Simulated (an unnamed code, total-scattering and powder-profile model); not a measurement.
# Reading a pair distribution function

The sample is crystalline Sn2B3Rh. G(r) = 4πr[ρ(r) − ρ₀] is calculated in real space: each pair gives a Gaussian of variance (Ui + Uj)(1 − δ₂/r² + Qbroad²r²) and weight bi bj/⟨b⟩², damped by exp(−(Qdamp r)²/2) and cut at Qmax. Settings: X-ray weights (bi = Z), Uiso Sn 0.0072, Rh 0.007, B 0.0111 Å², Qmax 25 Å⁻¹, Qdamp 0.04 Å⁻¹, Qbroad 0.017 Å⁻¹, δ₂ 1 Å², r up to 15.0 Å.

r in Å, G in Å⁻²: 0.90 -0.8, 1.00 -0.9, 1.10 -1.0, 1.20 -1.1, 1.30 -1.2, 1.40 -1.3, 1.50 -1.4, 1.60 -1.4, 1.70 -1.5, 1.80 -1.6, 1.90 -1.7, 2.00 -1.7, 2.10 -1.5, 2.20 -1.0, 2.30 -0.7, 2.40 -0.8, 2.50 -1.3, 2.60 -1.5, 2.70 -1.2, 2.80 -0.7, 2.90 -0.1, 3.00 3.3, 3.10 8.3, 3.20 7.9, 3.30 2.5, 3.40 -0.4, 3.50 -0.9, 3.60 -1.9, 3.70 -2.9, 3.80 -3.3, 3.90 -3.5, 4.00 -3.5, 4.10 -3.2, 4.20 -1.3, 4.30 2.5, 4.40 6.4, 4.50 7.2, 4.60 3.8, 4.70 0.0, 4.80 -0.7, 4.90 -0.7, 5.00 -2.2, 5.10 -3.6, 5.20 -3.3, 5.30 -0.9, 5.40 1.7, 5.50 1.0, 5.60 -2.0, 5.70 -3.7, 5.80 -3.9, 5.90 -3.0, 6.00 -1.1, 6.10 1.4, 6.20 3.8, 6.30 5.0, 6.40 4.6, 6.50 2.0, 6.60 -1.4, 6.70 -2.7, 6.80 -1.5, 6.90 1.2, 7.00 3.7, 7.10 4.6, 7.20 4.3, 7.30 2.8, 7.40 0.3, 7.50 -2.5, 7.60 -4.7, 7.70 -5.9, 7.80 -6.3, 7.90 -6.2, 8.00 -5.5, 8.10 -2.7, 8.20 3.2, 8.30 6.5, 8.40 2.6, 8.50 -2.7, 8.60 -3.1, 8.70 1.2, 8.80 7.5, 8.90 10.2, 9.00 7.4, 9.10 2.9, 9.20 -0.7, 9.30 -2.5, 9.40 -3.1, 9.50 -4.0, 9.60 -4.2, 9.70 -2.5, 9.80 -0.7, 9.90 0.1, 10.00 0.0, 10.10 -1.5, 10.20 -3.6, 10.30 -3.8, 10.40 -1.5, 10.50 1.6, 10.60 2.5, 10.70 0.7, 10.80 -1.5, 10.90 -2.9, 11.00 -2.2, 11.10 2.2, 11.20 7.6, 11.30 9.1, 11.40 5.1, 11.50 -0.1, 11.60 -0.3, 11.70 3.2, 11.80 3.6

**Question.** Assign the peaks at low r and give the coordination.

| maximum (Å) | G (Å⁻²) | heaviest pairs near it |
| --- | --- | --- |
| 2.33 | -0.7 | Sn–B 2.431 Å, 3 per Sn on average; Rh–B 2.259 Å, 6 per Rh on average |
| 3.14 | 9.1 | Sn–Rh 3.143 Å, 3 per Sn on average; Sn–Sn 3.169 Å, 3 per Sn on average; Sn–B 3.052 Å, 6 per Sn on average |

Weights bi bj/⟨b⟩² an atom pair: Sn–Sn 3.52, Sn–Rh 3.16, Sn–B 0.35, Rh–Rh 2.85, Rh–B 0.32, B–B 0.04.

Further pairs under 3.3 Å, not among the heaviest above: B–B 2.715 Å, 4 per B; Sn–Sn 2.788 Å, 1 per Sn.

Some elements scatter nearly alike (Sn and Rh), so their split among the neighbours comes from the model, not from G(r).

Below the shortest distance G follows −4πρ₀r with ρ₀ = 0.0723 Å⁻³, a slope of -0.908 Å⁻³. The cut at Qmax adds ripples of period 2π/Qmax = 0.25 Å.

The structure:

Space group R-3m (no. 166), a = 5.4293 Å, c = 9.7580 Å.

| site | atom | x | y | z |
| --- | --- | --- | --- | --- |
| 6c | Sn | 1/3 | 2/3 | 0.0238 |
| 3a | Rh | 0 | 0 | 0 |
| 9d | B | 1/6 | 1/3 | 5/6 |

The structure is made up (other elements in a known structure type) and was relaxed with DFT (PBEsol) in that symmetry; it need not be stable.

Run time: 18 s on 4 threads of Arm Neoverse V2, shared host (unnamed code, cell relaxation, PBEsol, Sn2B3Rh, 6 atoms, k-mesh 7×7×7, cutoff 420 eV).

[A formula made up here can match a known compound.]
